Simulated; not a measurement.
# TaInGe in the AlB2 type: lattice stability ahead of a resistivity run

The plan: relax TaInGe in the AlB2 type, check its phonons, and, if the lattice is stable, compute its Eliashberg function and ρ(T).

Main program and level: unnamed code; DFT PBE, scalar-relativistic, plane waves, PAW; PAW set soft_1.

The structure was built from a prototype and need not be the compound's stable phase.

## (1) Set-up

It takes space group P-6m2 (No. 187, hexagonal). The conventional cell has a = 4.189 Å, b = 4.189 Å, c = 4.398 Å, α = 90.00°, β = 90.00°, γ = 120.00°. Nearest to Ta lie 6 Ge at 3.27 Å and 6 In at 3.27 Å. Ge has 3 In at 2.42 Å and 6 Ta at 3.27 Å nearest. In has 3 Ge at 2.42 Å and 6 Ta at 3.27 Å nearest. Farther neighbours are not listed.

## (2) Relaxation

The structure is brought to rest under this functional.

Input file input.yaml:

```yaml
crystal:
  lattice:
    - [4.18879, 0.0, 0.0]
    - [-2.0944, 3.6276, 0.0]
    - [0.0, 0.0, 4.39823]
  atoms:
    - { symbol: Ta, position: [0.0, 0.0, 0.0] }
    - { symbol: Ge, position: [0.33333333, 0.66666667, 0.5] }
    - { symbol: In, position: [0.66666667, 0.33333333, 0.5] }
kpoints:
  mp_grid: { grid: [9, 9, 8] }
hamiltonian:
  xc: pbe
  pseudopotentials: { kind: paw, paw: { folder: soft_1 } }
scf:
  occupations: { method: gaussian, width: 0.1 }
output:
  forces: true
  stress: true
  eigenvalues: true
relax:
  adjacent_minimum: "off"
  f_tol: 0.005
  max_steps: 80
  cell: { stress_tol: 0.05 }
```

On the command line:

```
$ dft run input.yaml --threads 4 --pin off --max-ram 12288MiB --backend cpu --events-out ev --progress --plain --runs-dir out
```

Numbers of over 12 decimals in the logs are rounded to 6 here.

Output:

```text
Engine: dft, x86_64-unknown-linux-gnu
Pseudopotentials: kind: paw
Pseudopotential: Ta, paw, valence charge 13, recommended cutoff 420 eV (normal), soft_1/Ta.paw
Pseudopotential: Ge, paw, valence charge 14, recommended cutoff 420 eV (normal), soft_1/Ge.paw
Pseudopotential: In, paw, valence charge 13, recommended cutoff 420 eV (normal), soft_1/In.paw
Functional definition: PBE
  parameter kappa = 0.804
  parameter beta = 0.066725
  exchange = pbe_x(kappa = kappa, mu = beta*pi^2/3)
  correlation = pbe_c(beta = beta)
Crystal: 3 atoms, lattice volume = 66.832 Å³
Basis set: ecut = 420 eV, 1281 PW (Γ), exchange–correlation on 60×60×60 points (8 copies of the dense FFT grid, shifted against one another)
Bands: 24, of which v1, the nominal top of the filled ones, is band 20 counted from 1 (19 counted from 0)
Symmetry: 12 space group operations
Space group: P-6m2 (ITA 187), of the structure as read, at distance tolerance 4.1e-5 Å
k-points: 60 of 648 (time reversal used)
Non-local potential: Ta, projectors of the file, l = 0: 3, l = 1: 2, l = 2: 2, l = 3: 1
Non-local potential: Ge, projectors of the file, l = 0: 2, l = 1: 2, l = 2: 3, l = 3: 1
Non-local potential: In, projectors of the file, l = 0: 2, l = 1: 2, l = 2: 2, l = 3: 1
PAW form: soft (Blöchl's): semilocal exchange-correlation on the pseudo side does not see the compensation charge
PAW one-centre angular grid: Ta, 590 points (default); XC on 64 Gauss nodes
PAW one-centre angular grid: Ge, 590 points (default); XC on 64 Gauss nodes
PAW one-centre angular grid: In, 590 points (default); XC on 64 Gauss nodes
Initial density: superposition of atomic densities (chi_scale 0.1, normalization cell, long waves kept (reshape's long-wave potential 0.00 eV rms))
Initial wavefunctions: pseudopotential atomic-orbital guess
Functional: x = pbe(κ = 0.804, μ = 0.219515), c = pbe(β = 0.066725)
SCF iter   1: F=—  HF=-19822.126334 eV  |F-HF|=—  |Δ(HF+E_count)|=         —  Δρ=2.93e-2  dr2=6.05e-1  ethr=3.10e-3  ⟨swp⟩=5.5  Hψ=6282  notcnv=0
preconditioner: auto → Kerker (q_TF=auto, 2.505 Å⁻¹)  [metal: Δε(μ)=0.010 eV  Ē_g=14.329 eV  σ=0.100 eV  W_gap=0.06  n_scr=20 (ndim 8)  ℏωp=25.7 eV  f_vac=0.000  D(μ)=3.58/eV (n_scr^D=28)]
SCF iter   2: F=—  HF=-19821.988070 eV  |F-HF|=—  |Δ(HF+E_count)|=   1.38e-1  Δρ=1.74e-2  dr2=1.70e-1  ethr=1.51e-3  ⟨swp⟩=2.8  Hψ=2999  notcnv=0
SCF iter   3: F=—  HF=-19821.971709 eV  |F-HF|=—  |Δ(HF+E_count)|=   1.64e-2  Δρ=6.61e-3  dr2=2.86e-2  ethr=4.24e-4  ⟨swp⟩=2.0  Hψ=2638  notcnv=0
SCF iter   4: F=—  HF=-19821.966704 eV  |F-HF|=—  |Δ(HF+E_count)|=   5.00e-3  Δρ=1.72e-3  dr2=1.47e-3  ethr=7.14e-5  ⟨swp⟩=2.0  Hψ=2581  notcnv=0
SCF iter   5: F=—  HF=-19821.966798 eV  |F-HF|=—  |Δ(HF+E_count)|=   9.41e-5  Δρ=5.66e-4  dr2=1.80e-4  ethr=3.68e-6  ⟨swp⟩=2.0  Hψ=2142  notcnv=0
SCF iter   6: F=—  HF=-19821.966819 eV  |F-HF|=—  |Δ(HF+E_count)|=   2.13e-5  Δρ=1.35e-4  dr2=1.48e-5  ethr=4.50e-7  ⟨swp⟩=2.0  Hψ=2397  notcnv=0
SCF iter   7: F=—  HF=-19821.966847 eV  |F-HF|=—  |Δ(HF+E_count)|=   2.72e-5  Δρ=5.60e-5  dr2=2.62e-6  ethr=3.70e-8  ⟨swp⟩=2.0  Hψ=2404  notcnv=0
SCF iter   8: F=—  HF=-19821.966847 eV  |F-HF|=—  |Δ(HF+E_count)|=   3.15e-8  Δρ=1.18e-5  dr2=1.63e-7  ethr=6.55e-9  ⟨swp⟩=2.0  Hψ=1826  notcnv=0
SCF iter   9: F=-19821.966847 eV  HF=-19821.966847 eV  |F-HF|=7.66e-9  |Δ(HF+E_count)|=   6.93e-9  Δρ=3.18e-6  dr2=9.89e-9  ethr=2.50e-10  ⟨swp⟩=4.0  Hψ=4578  notcnv=0
SCF 1 converged in 9 iterations: F = -19821.966847 eV  dr2 = 9.89e-9
  greatest PAW one-centre occupation: 0.999 electrons in one spin orbital (limit 2), on the Ta atom at site 0 (counted from 0), in its partial waves of l = 0
relax step   1: F+E_penalty+E_count = -19821.96684657 eV  Δ(F+E_penalty+E_count) = +0.000e0 eV  max|allowed force component| = 4.240e-17 eV/Å  Δτ_max = 0.0000 Å  P = +0.508 GPa  Ω = 66.832 Å³  (9 SCF iters, dr2 threshold 1.00e-7 eV, accepted)
Crystal: 3 atoms, lattice volume = 66.046 Å³
Basis set: ecut = 420 eV, 1279 PW (Γ), exchange–correlation on 60×60×60 points (8 copies of the dense FFT grid, shifted against one another)
Initial density: handed on by an earlier stage of this run
Initial wavefunctions: those handed on with the density
iter 1 solved again at ethr=1.84e-5 eV; its pass at ethr=3.10e-3 eV (dr2=7.37e-3 eV) is discarded
SCF iter   1: F=—  HF=-19822.434792 eV  |F-HF|=—  |Δ(HF+E_count)|=         —  Δρ=4.06e-3  dr2=7.51e-3  ethr=1.84e-5  ⟨swp⟩=1.9  Hψ=8380  notcnv=0
preconditioner: auto → Kerker (q_TF=auto, 2.510 Å⁻¹)  [metal: Δε(μ)=0.019 eV  Ē_g=15.197 eV  σ=0.100 eV  W_gap=0.11  n_scr=20 (ndim 8)  ℏωp=25.8 eV  f_vac=0.000  D(μ)=3.30/eV (n_scr^D=28)]
SCF iter   2: F=—  HF=-19822.434421 eV  |F-HF|=—  |Δ(HF+E_count)|=   3.71e-4  Δρ=2.48e-3  dr2=3.11e-3  ethr=1.84e-5  ⟨swp⟩=1.0  Hψ=1440  notcnv=0
SCF iter   3: F=—  HF=-19822.434221 eV  |F-HF|=—  |Δ(HF+E_count)|=   2.00e-4  Δρ=4.08e-4  dr2=1.58e-4  ethr=7.78e-6  ⟨swp⟩=2.5  Hψ=2052  notcnv=0
SCF iter   4: F=—  HF=-19822.434188 eV  |F-HF|=—  |Δ(HF+E_count)|=   3.24e-5  Δρ=1.96e-4  dr2=3.27e-5  ethr=3.94e-7  ⟨swp⟩=2.0  Hψ=2403  notcnv=0
SCF iter   5: F=—  HF=-19822.434182 eV  |F-HF|=—  |Δ(HF+E_count)|=   6.50e-6  Δρ=7.54e-5  dr2=5.23e-6  ethr=8.17e-8  ⟨swp⟩=2.0  Hψ=2307  notcnv=0
SCF iter   6: F=—  HF=-19822.434181 eV  |F-HF|=—  |Δ(HF+E_count)|=   9.72e-7  Δρ=1.89e-5  dr2=3.34e-7  ethr=1.31e-8  ⟨swp⟩=2.7  Hψ=2387  notcnv=0
SCF iter   7: F=-19822.434181 eV  HF=-19822.434181 eV  |F-HF|=1.41e-8  |Δ(HF+E_count)|=   9.22e-9  Δρ=4.66e-6  dr2=1.75e-8  ethr=7.50e-10  ⟨swp⟩=4.4  Hψ=4997  notcnv=0
SCF 2 converged in 7 iterations: F = -19822.434181 eV  dr2 = 1.75e-8
relax step   2: F+E_penalty+E_count = -19822.43418065 eV  Δ(F+E_penalty+E_count) = -4.673e-1 eV  max|allowed force component| = 3.855e-17 eV/Å  Δτ_max = 0.0000 Å  P = -0.985 GPa  Ω = 66.046 Å³  energy of the carried Pulay correction = +1.368e-4 eV  (7 SCF iters, dr2 threshold 3.00e-7 eV, accepted)
Crystal: 3 atoms, lattice volume = 64.324 Å³
Basis set: ecut = 420 eV, 1267 PW (Γ), exchange–correlation on 60×60×60 points (8 copies of the dense FFT grid, shifted against one another)
iter 1 solved again at ethr=2.61e-5 eV; its pass at ethr=3.10e-3 eV (dr2=1.04e-2 eV) is discarded
SCF iter   1: F=—  HF=-19822.847291 eV  |F-HF|=—  |Δ(HF+E_count)|=         —  Δρ=3.04e-3  dr2=1.06e-2  ethr=2.61e-5  ⟨swp⟩=1.9  Hψ=8252  notcnv=0
preconditioner: auto → Kerker (q_TF=auto, 2.521 Å⁻¹)  [metal: Δε(μ)=0.004 eV  Ē_g=15.242 eV  σ=0.100 eV  W_gap=0.02  n_scr=20 (ndim 8)  ℏωp=26.2 eV  f_vac=0.000  D(μ)=3.09/eV (n_scr^D=26)]
[...]
relax step   7: F+E_penalty+E_count = -19824.35720408 eV  Δ(F+E_penalty+E_count) = -4.894e-1 eV  max|allowed force component| = 8.635e-17 eV/Å  Δτ_max = 0.0000 Å  P = +1.229 GPa  Ω = 57.433 Å³  energy of the carried Pulay correction = +1.874e-3 eV  (7 SCF iters, dr2 threshold 3.00e-7 eV, accepted)
relax step   8: F+E_penalty+E_count = -19824.80562139 eV  Δ(F+E_penalty+E_count) = -4.484e-1 eV  max|allowed force component| = 8.635e-17 eV/Å  Δτ_max = 0.0000 Å  P = -1.242 GPa  Ω = 58.143 Å³  energy of the carried Pulay correction = +1.698e-3 eV  (7 SCF iters, dr2 threshold 3.00e-7 eV, accepted)
relax step   9: F+E_penalty+E_count = -19824.88621625 eV  Δ(F+E_penalty+E_count) = -8.059e-2 eV  max|allowed force component| = 2.467e-17 eV/Å  Δτ_max = 0.0000 Å  P = +6.027 GPa  Ω = 55.025 Å³  energy of the carried Pulay correction = +2.398e-3 eV  (6 SCF iters, dr2 threshold 3.00e-7 eV, accepted)
relax step  10: F+E_penalty+E_count = -19824.93633817 eV  Δ(F+E_penalty+E_count) = -5.012e-2 eV  max|allowed force component| = 6.168e-17 eV/Å  Δτ_max = 0.0000 Å  P = -1.242 GPa  Ω = 58.251 Å³  energy of the carried Pulay correction = +1.660e-3 eV  (6 SCF iters, dr2 threshold 3.00e-7 eV, accepted)
relax step  11: F+E_penalty+E_count = -19824.93900668 eV  Δ(F+E_penalty+E_count) = -2.669e-3 eV  max|allowed force component| = 3.701e-17 eV/Å  Δτ_max = 0.0000 Å  P = +0.000 GPa  Ω = 57.607 Å³  energy of the carried Pulay correction = +1.805e-3 eV  (6 SCF iters, dr2 threshold 3.00e-7 eV, accepted)
relax step  12: F+E_penalty+E_count = -19824.95537760 eV  Δ(F+E_penalty+E_count) = -1.637e-2 eV  max|allowed force component| = 3.084e-17 eV/Å  Δτ_max = 0.0000 Å  P = +0.479 GPa  Ω = 57.607 Å³  stress off target by 7.28e-1 GPa  SCF on the basis re-selected at this cell (its energy is not comparable with the rows above)  (7 SCF iters)
relax step  13: F+E_penalty+E_count = -19824.95611175 eV  Δ(F+E_penalty+E_count) = -7.341e-4 eV  max|allowed force component| = 7.093e-17 eV/Å  Δτ_max = 0.0000 Å  P = +0.057 GPa  Ω = 57.868 Å³  energy of the carried Pulay correction = -5.970e-5 eV  (6 SCF iters, dr2 threshold 3.00e-7 eV, accepted)
relax step  14: F+E_penalty+E_count = -19824.95611943 eV  Δ(F+E_penalty+E_count) = -7.682e-6 eV  max|allowed force component| = 9.869e-17 eV/Å  Δτ_max = 0.0000 Å  P = +0.002 GPa  Ω = 57.905 Å³  energy of the carried Pulay correction = -6.796e-5 eV  (6 SCF iters, dr2 threshold 2.35e-8 eV, accepted)
iter 1 solved again at ethr=1.46e-9 eV; its pass at ethr=3.10e-3 eV (dr2=5.86e-7 eV) is discarded
SCF iter   1: F=—  HF=-19824.956185 eV  |F-HF|=—  |Δ(HF+E_count)|=         —  Δρ=1.39e-5  dr2=7.11e-9  ethr=1.46e-9  ⟨swp⟩=3.6  Hψ=11006  notcnv=0
preconditioner: auto → none  [metal: Δε(μ)=0.030 eV  Ē_g=15.766 eV  σ=0.100 eV  W_gap=0.17  n_scr=8 (ndim 8)  ℏωp=27.6 eV  f_vac=0.000  D(μ)=2.04/eV (n_scr^D=8)]
SCF iter   2: F=—  HF=-19824.956186 eV  |F-HF|=—  |Δ(HF+E_count)|=   9.15e-7  Δρ=6.93e-6  dr2=1.98e-9  ethr=1.78e-11  ⟨swp⟩=2.0  Hψ=2447  notcnv=0
SCF iter   3: F=—  HF=-19824.956186 eV  |F-HF|=—  |Δ(HF+E_count)|=   6.33e-8  Δρ=1.49e-6  dr2=1.68e-10  ethr=4.96e-12  ⟨swp⟩=2.7  Hψ=2394  notcnv=0
iter 4 did not close the SCF: its close was put off for the readings that it lacked (scf_convergence_deferred on its scf_iter line)
SCF iter   4: F=-19824.956186 eV  HF=-19824.956186 eV  |F-HF|=4.00e-11  |Δ(HF+E_count)|=   2.94e-9  Δρ=2.02e-7  dr2=4.48e-12  ethr=1.00e-12  ⟨swp⟩=2.0  Hψ=2334  notcnv=0
iter 5 did not close the SCF: its close was put off for the readings that it lacked (scf_convergence_deferred on its scf_iter line)
SCF iter   5: F=-19824.956186 eV  HF=-19824.956186 eV  |F-HF|=1.09e-11  |Δ(HF+E_count)|=  3.27e-11  Δρ=3.86e-8  dr2=3.13e-13  ethr=1.00e-12  ⟨swp⟩=1.0  Hψ=1440  notcnv=0
iter 6 did not close the SCF: its close was put off for the readings that it lacked (scf_convergence_deferred on its scf_iter line)
SCF iter   6: F=-19824.956186 eV  HF=-19824.956186 eV  |F-HF|=7.28e-12  |Δ(HF+E_count)|=  1.09e-11  Δρ=9.10e-9  dr2=5.44e-14  ethr=1.00e-12  ⟨swp⟩=1.0  Hψ=1440  notcnv=0
iter 7 did not close the SCF: its close was put off for the readings that it lacked (scf_convergence_deferred on its scf_iter line)
SCF iter   7: F=-19824.956186 eV  HF=-19824.956186 eV  |F-HF|=7.28e-12  |Δ(HF+E_count)|=  3.64e-12  Δρ=2.29e-9  dr2=1.40e-15  ethr=1.00e-12  ⟨swp⟩=1.0  Hψ=1440  notcnv=0
SCF iter   8: F=-19824.956186 eV  HF=-19824.956186 eV  |F-HF|=0.00e0  |Δ(HF+E_count)|=  3.64e-12  Δρ=7.63e-10  dr2=9.55e-17  ethr=1.00e-12  ⟨swp⟩=2.0  Hψ=4266  notcnv=0
SCF 15 converged in 8 iterations: F = -19824.956186 eV  dr2 = 9.55e-17
relax step  15: F+E_penalty+E_count = -19824.95618568 eV  Δ(F+E_penalty+E_count) = -6.626e-5 eV  max|allowed force component| = 8.018e-17 eV/Å  Δτ_max = 0.0000 Å  P = +0.003 GPa  Ω = 57.905 Å³  stress off target by 4.37e-3 GPa  SCF on the basis re-selected at this cell (its energy is not comparable with the rows above)  (8 SCF iters)
basis re-selected at this cell: Δ(F+E_penalty+E_count) = -6.626e-5 eV, ΔP = +0.000 GPa vs the last step (what re-selecting the basis moved, of the pressure what is left beyond the Pulay correction that the steps carried, after the strain that the cell walked since its last selection, with what the two solves' SCF thresholds leave and, on support functions, any second-order correction that the steps lacked; it is no m [...]
SCF converged after 8 iterations
Free energy (F): -19824.956186 eV
Harris-Foulkes:  -19824.956186 eV  (|F-HF|=0.00e0)
Internal energy: -19824.945990 eV  (E = F + TS)
E sigma→0 (E₀):  -19824.951088 eV
Entropy (-TS):   -0.010196 eV (-3.399 meV/atom)
Fermi energy:    14.550704 eV
--- Per-component energies (eV) ---
  E_band       = -202.265736
  E_kinetic    = 704.658571
  E_local      = -3360.242513  (includes V_loc(G=0)·N_el)
  E_nonlocal   = 531.509980
  E_hartree    = 1489.434951
  E_xc         = -536.028179
  E_vxc        = -388.486471  (∫ρ·V_xc dr)
  E_paw        = -14525.436995  (= ΣΔE_a)
  E_vpaw       = -668.575469  (= ΣTr[D̂ρ^β])
  E_aug_tail   = 0.000266  (compensation charges beyond the density's cutoff)
  E_ewald      = -4128.842070
  E_smearing   = -0.010196  (= −TS)
  E_closure    = -0.000000  (closes the sum)
  Σ components = -19824.956186   (vs F -19824.956186, Δ=0.00e0)
--- Forces (eV/Å), atoms counted from 1 ---
  atom   1  Ta     0.00000000     0.00000000     0.00000000
  atom   2  Ge     0.00000000     0.00000000     0.00000000
  atom   3  In     0.00000000    -0.00000000     0.00000000
  max |Σ_I F_I| component: 1.85e-17 eV/Å
--- Stress (GPa, compression-positive) ---
        0.004373      -0.000000       0.000000
       -0.000000       0.004373       0.000000
        0.000000       0.000000      -0.000719
  P = ⅓ Tr σ = 0.0027 GPa (0.027 kbar)
--- Band table (eV; the first three rows and the last of 60) ---
  k-point 0: bands = [... 16 lower, 10.4179, 10.4179, 11.7268, 14.5919, 14.5919, 17.8757, 17.8757, 18.1969]
  k-point 1: bands = [... 16 lower, 10.7370, 10.7370, 12.3952, 14.2401, 14.2401, 17.6204, 17.9529, 17.9529]
  k-point 2: bands = [... 16 lower, 11.6485, 11.6485, 13.3982, 13.3982, 13.4047, 15.7766, 17.9001, 17.9001]
  k-point 59: bands = [... 16 lower, 10.6326, 11.8516, 12.6600, 14.1220, 14.2552, 16.0091, 16.2163, 16.2500]
--- Relaxed structure (13 steps of the walk, 13 accepted, 2 SCFs on fresh bases) ---
  F+E_penalty+E_count = -19824.95618568 eV   max|allowed force component| = 8.018e-17 eV/Å   (the final SCF, on the basis selected at the relaxed cell)
  cell:  # Å, volume = 57.9048 Å³
    - [4.895381, 3.3737054320298734e-6, 0.0]
    - [-2.447693, 4.239522, 0.0]
    - [0.0, 0.0, 2.790043]
  atoms:
    - { symbol: Ta, position: [0, 0, 0.0] }
    - { symbol: Ge, position: [0.333333, 0.666667, 0.5] }
    - { symbol: In, position: [0.666667, 0.333333, 0.5] }
```

It took 29 s on 4 threads of AMD EPYC 7R13 (Zen 3), shared host; peak memory 0.61 GiB; 1.8 min of CPU time.

Relaxation path:

| step | energy less that of the first step (eV) | largest force component (eV/Å) | pressure (GPa) | volume (Å³) |
| --- | --- | --- | --- | --- |
| 1 | 0.0000 | 0.0000 | 0.51 | 66.83 |
| 2 | -0.4673 | 0.0000 | -0.99 | 66.05 |
| 3 | -0.8784 | 0.0000 | -1.08 | 64.32 |
| 4 | -1.2907 | 0.0000 | -2.59 | 63.72 |
| 5 | -1.5781 | 0.0000 | -0.37 | 60.84 |
| 6 | -1.9009 | 0.0000 | 0.37 | 59.21 |
| 7 | -2.3904 | 0.0000 | 1.23 | 57.43 |
| 8 | -2.8388 | 0.0000 | -1.24 | 58.14 |
| 9 | -2.9194 | 0.0000 | 6.03 | 55.03 |
| 10 | -2.9695 | 0.0000 | -1.24 | 58.25 |
| 11 | -2.9722 | 0.0000 | 0.00 | 57.61 |
| 12* | -2.9885 | 0.0000 | 0.48 | 57.61 |
| 13 | -2.9893 | 0.0000 | 0.06 | 57.87 |
| 14 | -2.9893 | 0.0000 | 0.00 | 57.90 |
| 15* | -2.9893 | 0.0000 | 0.00 | 57.90 |

Relaxation steps marked * repeat the geometry before them on a plane-wave basis chosen anew for their cell, so energy and pressure can jump there.

Forces are held to the 12 operations that the run works with; a distortion that breaks them can't arise in this run.

| cell as run | before | after | change |
| --- | --- | --- | --- |
| a (Å) | 4.189 | 4.895 | +16.9 % |
| b (Å) | 4.189 | 4.895 | +16.9 % |
| c (Å) | 4.398 | 2.790 | -36.6 % |
| volume (Å³/atom) | 22.28 | 19.30 | -13.4 % |

The relaxed structure:

```xyz
3
Lattice="4.8954 0.0000 0.0000 -2.4477 4.2395 0.0000 0.0000 0.0000 2.7900" Properties=species:S:1:pos:R:3 pbc="T T T"
Ta    0.0000    0.0000    0.0000
Ge    0.0000    2.8263    1.3950
In    2.4477    1.4132    1.3950
```

Numbers from this step:

```
pressure          : 0.002675 GPa
volume per atom   : 19.30 Å³/atom
metallic on mesh  : yes
gap on the k-mesh : 0 eV
```

The largest force is now zero by symmetry and the largest stress component 0.0044 GPa.

## (3) Relaxing cell and atoms

The cell moved far, so the relaxation is started again from the new cell to confirm it.

input.yaml, the sections that differ from step 2:

```yaml
crystal:
  lattice:
    - [4.8953805529, 3.3737e-06, 0.0]
    - [-2.4476931982, 4.2395222332, 0.0]
    - [0.0, 0.0, 2.7900429102]
  atoms:
    - { symbol: Ta, position: [0.0, 0.0, 0.0] }
    - { symbol: Ge, position: [0.3333333333, 0.6666666667, 0.5] }
    - { symbol: In, position: [0.6666666667, 0.3333333333, 0.5] }
kpoints:
  mp_grid: { grid: [9, 9, 10] }
# hamiltonian, scf, output, relax: as in step 2
```

Output:

```text
[the first part of the log is left out]
  E_vxc        = -388.498276  (∫ρ·V_xc dr)
  E_paw        = -14525.596584  (= ΣΔE_a)
  E_vpaw       = -668.839906  (= ΣTr[D̂ρ^β])
  E_aug_tail   = 0.000264  (compensation charges beyond the density's cutoff)
  E_ewald      = -4127.906684
  E_smearing   = -0.006443  (= −TS)
  E_closure    = -0.000000  (closes the sum)
  Σ components = -19824.986437   (vs F -19824.986437, Δ=0.00e0)
[...]
--- Stress (GPa, compression-positive) ---
        0.000369      -0.000000       0.000000
       -0.000000       0.000369       0.000000
        0.000000       0.000000      -0.000997
  P = ⅓ Tr σ = -0.0001 GPa (-0.001 kbar)
--- Band table (eV; the first three rows and the last of 72) ---
[...]
--- Relaxed structure (5 steps of the walk, 5 accepted, 1 SCFs on fresh bases) ---
[...]
cell:  # Å, volume = 57.9176 Å³
    - [4.910820, 3.3843632278363716e-6, 0.0]
    - [-2.455413, 4.252893, 0.0]
    - [0.0, 0.0, 2.773141]
  atoms:
    - { symbol: Ta, position: [0, 0, 0.0] }
    - { symbol: Ge, position: [0.333333, 0.666667, 0.500000] }
    - { symbol: In, position: [0.666667, 0.333333, 0.500000] }
```

It took 12 s on 4 threads; peak memory 0.59 GiB; 45 s of CPU time.

Step by step:

| step | energy less that of the first step (eV) | largest force component (eV/Å) | pressure (GPa) | volume (Å³) |
| --- | --- | --- | --- | --- |
| 1 | 0.0000 | 0.0000 | -0.18 | 57.90 |
| 2 | -0.0006 | 0.0000 | 0.35 | 57.84 |
| 3 | -0.0023 | 0.0000 | -0.09 | 57.97 |
| 4 | -0.0023 | 0.0000 | 0.06 | 57.89 |
| 5 | -0.0023 | 0.0000 | 0.00 | 57.92 |
| 6 | -0.0023 | 0.0000 | 0.00 | 57.92 |

The log counts 1 steps on a newly chosen plane-wave basis, not all of them marked here; energy and pressure can jump at such steps.

| conventional cell, symmetrised | before | after | change |
| --- | --- | --- | --- |
| a (Å) | 4.895 | 4.911 | +0.3 % |
| b (Å) | 4.895 | 4.911 | +0.3 % |
| c (Å) | 2.790 | 2.773 | -0.6 % |
| volume (Å³/atom) | 19.30 | 19.31 | +0.0 % |

The relaxed structure:

```xyz
3
Lattice="4.9108 0.0000 0.0000 -2.4554 4.2529 0.0000 0.0000 0.0000 2.7731" Properties=species:S:1:pos:R:3 pbc="T T T"
Ta    0.0000    0.0000    0.0000
Ge    0.0000    2.8353    1.3866
In    2.4554    1.4176    1.3866
```

Numbers from this step:

| Quantity | Value |
| --- | --- |
| pressure | -8.64e-5 GPa |
| volume per atom | 19.31 Å³/atom |

The largest force is now zero by symmetry and the largest stress component 1.0e-3 GPa.

(Continued in part 2 of 3.)

[Logs are printed without paths, hosts, clocks, repeated set-up lines and the standing remarks that a program may print on its own settings, such as how far it seeks lower states.]

[Hosts, paths, dates, database ids (printed as entryN), source tags and the programs' standing remarks are cut or masked in the printed files.]
